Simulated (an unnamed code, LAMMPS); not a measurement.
# What went wrong? aqueous Li+ and HSO4-, 4.9 mol of salt per kg of water at 330 K (163 atoms)

Program: the unnamed code. The cell: 61 O, 4 S, 94 H and 4 Li.

input.yaml

```yaml
crystal:
  lattice:
    - [11.65383, 0.0, 0.0]
    - [0.0, 11.65383, 0.0]
    - [0.0, 0.0, 11.65383]
  atoms:
    - { symbol: O, position: [0.70576, 0.12031, 0.86055] }
    - { symbol: S, position: [0.72851, 0.18158, 0.7486] }
    - { symbol: O, position: [0.73994, 0.08905, 0.66585] }
    - { symbol: O, position: [0.83265, 0.25214, 0.76194] }
    - { symbol: O, position: [0.62747, 0.25211, 0.73101] }
    - { symbol: H, position: [0.6602, 0.054, 0.8388] }
    - { symbol: O, position: [0.36999, 0.76725, 0.67934] }
    - { symbol: S, position: [0.30754, 0.68724, 0.76036] }
    - { symbol: O, position: [0.38766, 0.65361, 0.84579] }
    - { symbol: O, position: [0.2643, 0.59934, 0.68548] }
    - { symbol: O, position: [0.2231, 0.76139, 0.81298] }
    - { symbol: H, position: [0.29971, 0.80343, 0.6437] }
    - { symbol: O, position: [0.35667, 0.21355, 0.4478] }
    - { symbol: S, position: [0.43371, 0.29296, 0.36594] }
    - { symbol: O, position: [0.37247, 0.39886, 0.38102] }
    - { symbol: O, position: [0.41807, 0.23803, 0.25589] }
    - { symbol: O, position: [0.54722, 0.28211, 0.41159] }
    - { symbol: H, position: [0.38379, 0.23084, 0.52948] }
    [... 139 atom lines left out ...]
    - { symbol: H, position: [0.91276, 0.64536, 0.70824] }
    - { symbol: H, position: [0.88094, 0.56336, 0.81732] }
    - { symbol: Li, position: [0.23732, 0.45483, 0.30977] }
    - { symbol: Li, position: [0.09371, 0.85462, 0.83632] }
    - { symbol: Li, position: [0.60042, 0.40373, 0.78178] }
    - { symbol: Li, position: [0.37923, 0.21527, 0.10135] }
kpoints:
  mp_grid: { grid: [1, 1, 1] }
hamiltonian:
  xc: pbe
  dispersion: d4
scf:
  occupations: { method: tetrahedron }
  eigensolver: { kind: { support_functions: { accuracy: low } } }
  max_iter: 50
output:
  forces: true
```

Started as:

```console
> dft run input.yaml --threads 8 --pin off --max-ram 15872MiB --backend cpu --events-out ev --progress --plain --runs-dir out
```

The log of the run:

```text
Error: scf.eigensolver.kind.support_functions with scf.occupations.method: tetrahedron|tetrahedron_uncorrected — tetrahedra are not implemented on support functions; set another scf.occupations.method, or use scf.eigensolver.kind: auto
```

It took 0.02 s on 8 threads of Intel Xeon Platinum 8488C (Sapphire Rapids), shared host; peak memory 0.045 GiB.

What is at fault here, and what would mend it?

Tetrahedra on support functions: support_functions.accuracy = "low" and scf.occupations.method = "tetrahedron".

The fix is to go back to the occupations of the reference.

The program refused it before any cycle.

[Logs are printed without paths, hosts, clocks, repeated set-up lines and the standing remarks that a program may print on its own settings, such as how far it seeks lower states.]

[Hosts, paths, dates, database ids (printed as entryN), source tags and the programs' standing remarks are cut or masked in the printed files.]
